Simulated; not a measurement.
# Ni wire along [110], 4 atoms a period: bands by functional and under strain

Aim: is the Ni wire along [110], 4 atoms a period a metal or a semiconductor?

Program: an electronic-structure code. Level of theory: DFT PBE, plane waves, PAW; relaxation of a wire's period, in the first sound run; inputs show where later runs differ. Results are calculated unless marked as measured.

## Step 1: Set-up

The cell holds 4 atoms: 4 Ni. Its edges and angles: a = 8.560 Å, b = 10.534 Å, c = 2.489 Å, α = 90.0°, β = 90.0°, γ = 90.0°. Vacuum lies along a and b. The structure's axis is c.

## Step 2: Relaxing the period

Band widths follow the bond lengths, so the wire is relaxed first. The atoms and the third cell vector are free; the box across stays fixed as vacuum. Moments are seeded so that a magnetic state can form if it lies lower. A Fermi-Dirac smearing is set since the result may be a metal. The pressure printed is a third of the stress's trace over the whole box, vacuum included; only the stress along the axis is relaxed.

File input.yaml:

```yaml
crystal:
  lattice:
    - [8.56, 0.0, 0.0]
    - [0.0, 10.534, 0.0]
    - [0.0, 0.0, 2.4890158698]
  atoms:
    - { symbol: Ni, position: [0.397196262, 0.677190412, 0.0], spin: 0.8 }
    - { symbol: Ni, position: [0.397196262, 0.440906392, 0.0], spin: 0.8 }
    - { symbol: Ni, position: [0.602803738, 0.322764382, 0.5], spin: 0.8 }
    - { symbol: Ni, position: [0.602803738, 0.559048402, 0.5], spin: 0.8 }
magnetization:
  spin_polarized: true
kpoints:
  mp_grid: { grid: [1, 1, 33] }
scf:
  occupations: { method: fermi_dirac, width: 0.05 }
hamiltonian:
  xc: pbe
relax:
  cell: { fix: [a, b, alpha, beta, gamma] }
  max_steps: 60
```

Command:

```
dft run input.yaml --threads 8 --pin off --max-ram 16384MiB --backend cpu --events-out ev --progress --plain --runs-dir out
```

Numbers of over 12 decimals in the logs are rounded to 6 here.

The log of the run:

```text
Engine: dft, x86_64-unknown-linux-gnu
Pseudopotentials: kind: paw
Pseudopotential: Ni, paw, valence charge 18, recommended cutoff 420 eV (normal), Ni.paw
Functional definition: PBE
  parameter kappa = 0.804
  parameter beta = 0.066725
  exchange = pbe_x(kappa = kappa, mu = beta*pi^2/3)
  correlation = pbe_c(beta = beta)
Crystal: 4 atoms, lattice volume = 224.437 Å³
Basis set: ecut = 420 eV, 4363 PW (Γ), exchange–correlation on 120×144×36 points (8 copies of the dense FFT grid, shifted against one another)
Bands: 46, of which v1, the nominal top of the filled ones, is band 36 counted from 1 (35 counted from 0)
Symmetry: 4 space group operations
Space group: P21/m (ITA 11), of the structure as read, at distance tolerance 6.1e-5 Å
Magnetic group: BNS 11.50 (UNI 57), of the structure as read, at distance tolerance 6.1e-5 Å
k-points: 17 of 33
Non-local potential: Ni, projectors of the file, l = 0: 3, l = 1: 2, l = 2: 3, l = 3: 1
PAW form: soft (Blöchl's): semilocal exchange-correlation on the pseudo side does not see the compensation charge
PAW one-centre angular grid: Ni, 590 points (default); XC on 64 Gauss nodes
Initial density: superposition of atomic densities (neutral atoms: chi_scale 0, normalization atom)
Starting moments: Σ|m| = 3.2 μB on 4 of 4 sites
Initial wavefunctions: pseudopotential atomic-orbital guess
Functional: x = pbe(κ = 0.804, μ = 0.219515), c = pbe(β = 0.066725)
SCF iter   1: F=—  HF=-23348.121604 eV  |F-HF|=—  |Δ(HF+E_count)|=         —  Δρ=3.08e-2 (↑3.08e-2 ↓1.65e-2)  dr2=7.74e0  dr2_m=2.68e-1  M=3.464 μB ∫|m|=3.585 μB  β_m=0.30  ethr=3.10e-3  ⟨swp⟩=8.5  Hψ=7095  notcnv=0  defer=14
Mixer restart at iter 1: flushing history
preconditioner: auto → LDOS  [metal: Δε(μ)=0.008 eV  Ē_g=5.461 eV  σ=0.050 eV  W_gap=0.04  n_scr=32 (ndim 8)  ℏωp=15.7 eV  f_vac=0.623  D(μ)=13.93/eV (n_scr^D=148)]
spin=Collinear: LDOS preconditioning applied to the charge; magnetization (m = ρ↑ − ρ↓) channel mixes plain (no charge-response kernel on spin).
SCF iter   2: F=—  HF=-23349.631511 eV  |F-HF|=—  |Δ(HF+E_count)|=    1.51e0  Δρ=1.99e-2 (↑1.99e-2 ↓9.22e-3)  dr2=2.04e0  dr2_m=1.93e-1  M=3.523 μB ∫|m|=3.697 μB  β_m=0.45  ethr=3.10e-3  ⟨swp⟩=3.0  Hψ=2812  notcnv=0  defer=72
SCF iter   3: F=—  HF=-23352.128834 eV  |F-HF|=—  |Δ(HF+E_count)|=    2.50e0  Δρ=6.02e-3 (↑6.02e-3 ↓5.09e-3)  dr2=1.14e-1  dr2_m=3.75e-2  M=3.508 μB ∫|m|=3.793 μB  β_m=0.64  ethr=2.84e-3  ⟨swp⟩=3.0  Hψ=2607  notcnv=0  defer=72
SCF iter   4: F=—  HF=-23352.810802 eV  |F-HF|=—  |Δ(HF+E_count)|=         —  Δρ=5.48e-3 (↑1.21e-3 ↓5.48e-3)  dr2=8.02e-2  dr2_m=1.31e-2  M=3.318 μB ∫|m|=3.675 μB  β_m=0.64  ethr=1.58e-4  ⟨swp⟩=3.2  Hψ=2827  notcnv=0  defer=67
SCF iter   5: F=—  HF=-23352.877798 eV  |F-HF|=—  |Δ(HF+E_count)|=   6.70e-2  Δρ=1.95e-3 (↑1.95e-3 ↓1.88e-3)  dr2=3.92e-3  dr2_m=6.40e-3  M=3.286 μB ∫|m|=3.662 μB  β_m=0.79  ethr=1.11e-4  ⟨swp⟩=2.8  Hψ=2596  notcnv=0  defer=68
SCF iter   6: F=—  HF=-23352.880862 eV  |F-HF|=—  |Δ(HF+E_count)|=   3.06e-3  Δρ=2.35e-3 (↑1.23e-3 ↓2.35e-3)  dr2=1.64e-2  dr2_m=1.02e-3  M=3.265 μB ∫|m|=3.632 μB  β_m=0.79  ethr=5.44e-6  ⟨swp⟩=2.1  Hψ=3086  notcnv=0  defer=68
SCF iter   7: F=—  HF=-23352.881014 eV  |F-HF|=—  |Δ(HF+E_count)|=   1.52e-4  Δρ=1.25e-3 (↑7.84e-4 ↓1.25e-3)  dr2=5.12e-3  dr2_m=2.26e-4  M=3.279 μB ∫|m|=3.650 μB  β_m=0.63  ethr=5.44e-6  ⟨swp⟩=2.1  Hψ=3198  notcnv=0  defer=70
SCF iter   8: F=—  HF=-23352.879635 eV  |F-HF|=—  |Δ(HF+E_count)|=   1.38e-3  Δρ=3.21e-4 (↑1.32e-4 ↓3.21e-4)  dr2=1.82e-4  dr2_m=3.66e-5  M=3.273 μB ∫|m|=3.643 μB  β_m=0.82  ethr=5.44e-6  ⟨swp⟩=2.0  Hψ=2469  notcnv=0  defer=70
SCF iter   9: F=—  HF=-23352.879629 eV  |F-HF|=—  |Δ(HF+E_count)|=   5.47e-6  Δρ=1.26e-4 (↑9.38e-5 ↓1.26e-4)  dr2=5.18e-5  dr2_m=8.40e-6  M=3.271 μB ∫|m|=3.640 μB  β_m=0.85  ethr=2.53e-7  ⟨swp⟩=2.0  Hψ=2214  notcnv=0  defer=70
SCF iter  10: F=—  HF=-23352.879627 eV  |F-HF|=—  |Δ(HF+E_count)|=   2.47e-6  Δρ=5.06e-5 (↑2.05e-5 ↓5.06e-5)  dr2=6.86e-6  dr2_m=1.16e-6  M=3.272 μB ∫|m|=3.640 μB  β_m=0.87  ethr=7.19e-8  ⟨swp⟩=2.0  Hψ=2243  notcnv=0  defer=70
SCF iter  11: F=—  HF=-23352.879628 eV  |F-HF|=—  |Δ(HF+E_count)|=   1.37e-6  Δρ=2.12e-5 (↑8.65e-6 ↓2.12e-5)  dr2=2.34e-6  dr2_m=2.83e-7  M=3.272 μB ∫|m|=3.640 μB  β_m=0.79  ethr=9.52e-9  ⟨swp⟩=2.0  Hψ=2262  notcnv=0  defer=70
SCF iter  12: F=—  HF=-23352.879628 eV  |F-HF|=—  |Δ(HF+E_count)|=   7.29e-8  Δρ=8.04e-6 (↑2.76e-6 ↓8.04e-6)  dr2=1.44e-7  dr2_m=2.89e-8  M=3.272 μB ∫|m|=3.640 μB  β_m=0.90  ethr=3.25e-9  ⟨swp⟩=2.0  Hψ=2239  notcnv=0  defer=70
SCF iter  13: F=—  HF=-23352.879628 eV  |F-HF|=—  |Δ(HF+E_count)|=   4.55e-8  Δρ=2.46e-6 (↑1.14e-6 ↓2.46e-6)  dr2=3.37e-8  dr2_m=2.70e-9  M=3.273 μB ∫|m|=3.640 μB  β_m=0.80  ethr=2.01e-10  ⟨swp⟩=2.0  Hψ=2336  notcnv=0  defer=70
SCF iter  14: F=-23352.879628 eV  HF=-23352.879628 eV  |F-HF|=8.17e-9  |Δ(HF+E_count)|=   1.34e-9  Δρ=1.91e-6 (↑8.75e-7 ↓1.91e-6)  dr2=1.00e-8  dr2_m=1.10e-9  M=3.273 μB ∫|m|=3.640 μB  ethr=4.69e-11  ⟨swp⟩=2.0  Hψ=5134  notcnv=0
SCF 1 converged in 14 iterations: F = -23352.879628 eV  dr2 = 1.00e-8
  greatest PAW one-centre occupation: 1.002 electrons in one spin orbital (limit 2), on the Ni atom at site 2 (counted from 0), in its partial waves of l = 1
relax step   1: F+E_penalty+E_count = -23352.87962801 eV  Δ(F+E_penalty+E_count) = +0.000e0 eV  max|allowed force component| = 1.012e0 eV/Å  Δτ_max = 0.0000 Å  P = -3.123 GPa  Ω = 224.437 Å³  fix = [a, b, alpha, beta, gamma]  reactions: a -1.791, b -3.014 GPa; gamma -0.729 GPa/rad  (14 SCF iters, dr2 threshold 1.00e-7 eV, accepted)
Crystal: 4 atoms, lattice volume = 218.505 Å³
Basis set: ecut = 420 eV, 4235 PW (Γ), exchange–correlation on 120×144×36 points (8 copies of the dense FFT grid, shifted against one another)
Initial density: handed on by an earlier stage of this run
Starting moments: Σ|m| = 3.2 μB on 4 of 4 sites; this step starts from the density that it was given
Initial wavefunctions: those handed on with the density
iter 1 solved again at ethr=2.07e-4 eV; its pass at ethr=3.10e-3 eV (dr2=1.49e-1 eV) is discarded
SCF iter   1: F=—  HF=-23353.184655 eV  |F-HF|=—  |Δ(HF+E_count)|=         —  Δρ=6.63e-3 (↑4.68e-3 ↓6.63e-3)  dr2=1.55e-1  dr2_m=2.12e-2  M=3.273 μB ∫|m|=3.624 μB  β_m=0.30  ethr=2.07e-4  ⟨swp⟩=2.0  Hψ=8136  notcnv=0
preconditioner: auto → LDOS  [metal: Δε(μ)=0.005 eV  Ē_g=5.476 eV  σ=0.050 eV  W_gap=0.03  n_scr=32 (ndim 8)  ℏωp=15.9 eV  f_vac=0.663  D(μ)=9.25/eV (n_scr^D=68)]
spin=Collinear: LDOS preconditioning applied to the charge; magnetization (m = ρ↑ − ρ↓) channel mixes plain (no charge-response kernel on spin).
[...]
relax step   5: F+E_penalty+E_count = -23353.28390226 eV  Δ(F+E_penalty+E_count) = +6.505e-4 eV  max|allowed force component| = 6.714e-2 eV/Å  Δτ_max = 0.0361 Å  P = +0.250 GPa  Ω = 210.210 Å³  energy of the carried Pulay correction = +1.131e-3 eV  fix = [a, b, alpha, beta, gamma]  (10 SCF iters, dr2 threshold 1.44e-7 eV, rejected (line search))
[...]
relax step   6: F+E_penalty+E_count = -23353.28535286 eV  Δ(F+E_penalty+E_count) = -8.001e-4 eV  max|allowed force component| = 3.378e-3 eV/Å  Δτ_max = 0.0174 Å  P = +0.036 GPa  Ω = 210.901 Å³  energy of the carried Pulay correction = +1.074e-3 eV  fix = [a, b, alpha, beta, gamma]  reactions: a +0.062, b +0.051 GPa; gamma -0.001 GPa/rad  (15 SCF iters, accepted)
Basis set: ecut = 420 eV, 4089 PW (Γ), exchange–correlation on 120×144×32 points (8 copies of the dense FFT grid, shifted against one another)
Initial wavefunctions: pseudopotential atomic-orbital guess (no wavefunctions were taken with the density)
iter 1 solved again at ethr=6.62e-6 eV; its pass at ethr=3.10e-3 eV (dr2=4.77e-3 eV) is discarded
SCF iter   1: F=—  HF=-23353.283282 eV  |F-HF|=—  |Δ(HF+E_count)|=         —  Δρ=2.08e-4 (↑6.62e-5 ↓2.08e-4)  dr2=9.38e-5  dr2_m=1.23e-5  M=3.133 μB ∫|m|=3.499 μB  β_m=0.65  ethr=6.62e-6  ⟨swp⟩=3.0  Hψ=10740  notcnv=0
eigensolver tolerance schedule: the retry pair's looser diagonalisation over-reported the residual by 49.87 of it (diagonalisation noise at 0.12 of the residual, at the tolerance the schedule requests for it); recorded, not acted on — ethr = c·dr2/N_el stays at c = 1.0e-1
preconditioner: auto → LDOS  [metal: Δε(μ)=0.007 eV  Ē_g=5.754 eV  σ=0.050 eV  W_gap=0.04  n_scr=16 (ndim 8)  ℏωp=16.2 eV  f_vac=0.667  D(μ)=9.05/eV (n_scr^D=60)]
spin=Collinear: LDOS preconditioning applied to the charge; magnetization (m = ρ↑ − ρ↓) channel mixes plain (no charge-response kernel on spin).
SCF iter   2: F=—  HF=-23353.283272 eV  |F-HF|=—  |Δ(HF+E_count)|=   9.64e-6  Δρ=6.99e-5 (↑6.99e-5 ↓6.72e-5)  dr2=3.58e-5  dr2_m=8.40e-8  M=3.131 μB ∫|m|=3.497 μB  β_m=0.56  ethr=1.30e-7  ⟨swp⟩=2.2  Hψ=2187  notcnv=0
SCF iter   3: F=—  HF=-23353.283269 eV  |F-HF|=—  |Δ(HF+E_count)|=   3.03e-6  Δρ=4.46e-5 (↑3.20e-5 ↓4.46e-5)  dr2=2.13e-6  dr2_m=2.18e-6  M=3.130 μB ∫|m|=3.495 μB  β_m=0.72  ethr=4.97e-8  ⟨swp⟩=1.0  Hψ=1564  notcnv=0
SCF iter   4: F=—  HF=-23353.283274 eV  |F-HF|=—  |Δ(HF+E_count)|=   4.70e-6  Δρ=4.84e-5 (↑4.84e-5 ↓2.63e-5)  dr2=7.04e-6  dr2_m=3.36e-7  M=3.130 μB ∫|m|=3.495 μB  β_m=0.72  ethr=2.96e-9  ⟨swp⟩=2.3  Hψ=2899  notcnv=0
SCF iter   5: F=—  HF=-23353.283272 eV  |F-HF|=—  |Δ(HF+E_count)|=   1.57e-6  Δρ=1.01e-5 (↑4.97e-6 ↓1.01e-5)  dr2=6.26e-7  dr2_m=5.76e-8  M=3.129 μB ∫|m|=3.494 μB  β_m=0.61  ethr=2.96e-9  ⟨swp⟩=2.4  Hψ=2746  notcnv=0
SCF iter   6: F=—  HF=-23353.283272 eV  |F-HF|=—  |Δ(HF+E_count)|=   1.24e-7  Δρ=4.25e-6 (↑1.64e-6 ↓4.25e-6)  dr2=3.34e-8  dr2_m=7.97e-9  M=3.129 μB ∫|m|=3.494 μB  β_m=0.60  ethr=8.70e-10  ⟨swp⟩=2.0  Hψ=2233  notcnv=0
SCF iter   7: F=—  HF=-23353.283272 eV  |F-HF|=—  |Δ(HF+E_count)|=   1.26e-9  Δρ=1.64e-6 (↑7.01e-7 ↓1.64e-6)  dr2=2.68e-9  dr2_m=1.79e-9  M=3.129 μB ∫|m|=3.494 μB  β_m=0.72  ethr=4.63e-11  ⟨swp⟩=2.1  Hψ=2247  notcnv=0
SCF iter   8: F=—  HF=-23353.283272 eV  |F-HF|=—  |Δ(HF+E_count)|=   4.17e-8  Δρ=8.02e-7 (↑3.30e-7 ↓8.02e-7)  dr2=5.84e-10  dr2_m=3.71e-10  M=3.129 μB ∫|m|=3.494 μB  β_m=0.85  ethr=3.72e-12  ⟨swp⟩=2.6  Hψ=3023  notcnv=0
SCF iter   9: F=—  HF=-23353.283272 eV  |F-HF|=—  |Δ(HF+E_count)|=  6.51e-10  Δρ=2.89e-7 (↑2.58e-7 ↓2.89e-7)  dr2=2.37e-10  dr2_m=5.28e-11  M=3.129 μB ∫|m|=3.494 μB  β_m=0.80  ethr=1.00e-12  ⟨swp⟩=2.3  Hψ=2859  notcnv=0
SCF iter  10: F=—  HF=-23353.283272 eV  |F-HF|=—  |Δ(HF+E_count)|=  7.28e-12  Δρ=1.53e-7 (↑6.29e-8 ↓1.53e-7)  dr2=2.08e-11  dr2_m=1.52e-11  M=3.129 μB ∫|m|=3.494 μB  β_m=0.90  ethr=1.00e-12  ⟨swp⟩=2.1  Hψ=2131  notcnv=0
SCF iter  11: F=-23353.283272 eV  HF=-23353.283272 eV  |F-HF|=4.37e-11  |Δ(HF+E_count)|=  4.37e-11  Δρ=1.11e-7 (↑4.79e-8 ↓1.11e-7)  dr2=3.96e-11  dr2_m=3.53e-12  M=3.129 μB ∫|m|=3.494 μB  ethr=1.00e-12  ⟨swp⟩=3.1  Hψ=5724  notcnv=0
SCF 7 converged in 11 iterations: F = -23353.283272 eV  dr2 = 3.96e-11
relax step   7: F+E_penalty+E_count = -23353.28327196 eV  Δ(F+E_penalty+E_count) = +2.081e-3 eV  max|allowed force component| = 3.559e-3 eV/Å  Δτ_max = 0.0000 Å  P = +0.046 GPa  Ω = 210.901 Å³  fix = [a, b, alpha, beta, gamma]  reactions: a +0.066, b +0.057 GPa; gamma +0.000 GPa/rad  stress off target by 1.45e-2 GPa on what of the cell is left free  SCF on the basis re-selected at this cell (its energy is not comparable with the rows above)  (11 SCF iters)
basis re-selected at this cell: Δ(F+E_penalty+E_count) = +2.081e-3 eV, ΔP = +0.010 GPa vs the last step (what re-selecting the basis moved, of the pressure what is left beyond the Pulay correction that the steps carried, after the strain that the cell walked since its last selection, with what the two solves' SCF thresholds leave and, on support functions, any second-order correction that the steps lacked; it is no measure of the basis error at this ecutwfc). The dense FFT grid was sized anew with the basis: this SCF ran on 60×72×16 points, the steps before it on 60×72×18, so part of this shift can come from that change (see relax.cell in the input reference). [rest of the remark cut]
SCF converged after 11 iterations
Magnetization: 3.1290 μB (37.5645 up, 34.4355 down)
Absolute magnetization: 3.4968 μB (∫|ρ↑−ρ↓|, with the PAW one-centre terms)
Spin contamination: 0.0493 ħ² per cell (⟨S²⟩ above its minimum at these occupations)
Per-site moments (μB) at R_I (Å): [(0.813088, 0.951697), (0.801538, 0.951697), (0.813088, 0.951697), (0.801538, 0.951697)]
Free energy (F): -23353.283272 eV
Harris-Foulkes:  -23353.283272 eV  (|F-HF|=4.37e-11)
Internal energy: -23353.210448 eV  (E = F + TS)
E sigma→0 (E₀):  -23353.246860 eV
Entropy (-TS):   -0.072824 eV (-18.206 meV/atom)
Fermi energy:    0.276776 eV
--- Per-component energies (eV) ---
  E_band       = -2397.071210
  E_kinetic    = 1127.410016
  E_local      = -45257.999981  (includes V_loc(G=0)·N_el)
  E_nonlocal   = 2563.119971
  E_hartree    = 20863.877890
  E_xc         = -330.964492
  E_vxc        = -425.907116  (∫ρ·V_xc dr)
  E_paw        = -6535.646422  (= ΣΔE_a)
  E_vpaw       = -2131.451765  (= ΣTr[D̂ρ^β])
  E_aug_tail   = 0.002081  (compensation charges beyond the density's cutoff)
  E_ewald      = 4216.990489
  E_smearing   = -0.072824  (= −TS)
  E_closure    = -0.000000  (closes the sum)
  Σ components = -23353.283272   (vs F -23353.283272, Δ=0.00e0)
--- Forces (eV/Å), atoms counted from 1 ---
  atom   1  Ni    -0.00355912    -0.00090987     0.00000000
  atom   2  Ni    -0.00033033    -0.00079971     0.00000000
  atom   3  Ni     0.00355912     0.00090987     0.00000000
  atom   4  Ni     0.00033033     0.00079971     0.00000000
  max |Σ_I F_I| component: 2.17e-19 eV/Å
--- Stress (GPa, compression-positive) ---
        0.065906      -0.000147       0.000000
       -0.000147       0.057219      -0.000000
        0.000000      -0.000000       0.014490
  P = ⅓ Tr σ = 0.0459 GPa (0.459 kbar)
--- Relaxed structure (6 steps of the walk, 5 accepted, 1 SCFs on fresh bases) ---
  F+E_penalty+E_count = -23353.28327196 eV   max|allowed force component| = 3.559e-3 eV/Å   (the final SCF, on the basis selected at the relaxed cell)
  cell:  # Å, volume = 210.9012 Å³
    - [8.56, 0, 0.0]
    - [0, 10.534, 0.0]
    - [0.0, 0.0, 2.338902]
  atoms:
    - { symbol: Ni, position: [0.399788, 0.662240, 0.0] }
    - { symbol: Ni, position: [0.395407, 0.443250, 0.0] }
    - { symbol: Ni, position: [0.600212, 0.337715, 0.5] }
    - { symbol: Ni, position: [0.604593, 0.556705, 0.5] }
```

Elapsed: 17 s, on 8 threads of Intel Xeon 6975P-C (Granite Rapids), shared host; peak memory 0.99 GiB.

Relaxation path:

```csv
step,energy less that of the first step (eV),largest force component (eV/Å),pressure (GPa),volume (Å³)
1,0.0000,1.0119,-3.12,224.44
2,-0.2956,0.5480,-1.70,218.50
3,-0.3851,0.3359,0.98,209.02
4,-0.4049,0.0480,-0.10,211.34
5,-0.4043,0.0671,0.25,210.21
6,-0.4057,0.0034,0.04,210.90
7*,-0.4036,0.0036,0.05,210.90
```

Relaxation steps marked * repeat the geometry before them on a plane-wave basis chosen anew for their cell, so energy and pressure can jump there. Relaxation step 5 was tried and not accepted.

The run keeps the 4 symmetry operations that it works with, so distortions that break them were not tested.

```csv
cell as run,before,after,change
c (Å),2.489,2.339,-6.0 %
```

The atoms that moved most (Å, along periodic axes as changes of fractional coordinates times the final cell, across vacuum about the mean position):

```
atom      dx      dy     dz  length
 Ni3  -0.022   0.157  0.000   0.159
 Ni1   0.022  -0.157  0.000   0.159
 Ni4   0.015  -0.025  0.000   0.029
 Ni2  -0.015   0.025  0.000   0.029
```

The relaxed structure:

```xyz
4
Lattice="8.5600 0.0000 0.0000 0.0000 10.5340 0.0000 0.0000 0.0000 2.3389" Properties=species:S:1:pos:R:3
Ni    3.4222    6.9760    0.0000
Ni    3.3847    4.6692    0.0000
Ni    5.1378    3.5575    1.1695
Ni    5.1753    5.8643    1.1695
```

This step gave:

- energy at zero smearing: -23353.2469 eV
- total moment: 3.129 μB
- absolute moment: 3.497 μB
- cell length along the wire: 2.339 Å

Site moment by atom:

```csv
atom,site moment (μB)
Ni1,0.813
Ni2,0.802
Ni3,0.813
Ni4,0.802
```

The cell's length comes to 2.339 Å with an absolute moment of 3.50 μB a cell.

[end of part 1 of 3]

[Logs are printed without paths, hosts, clocks, repeated set-up lines and the standing remarks that a program may print on its own settings, such as how far it seeks lower states.]

[Hosts, paths, dates, database ids (printed as entryN), source tags and the programs' standing remarks are cut or masked in the printed files.]
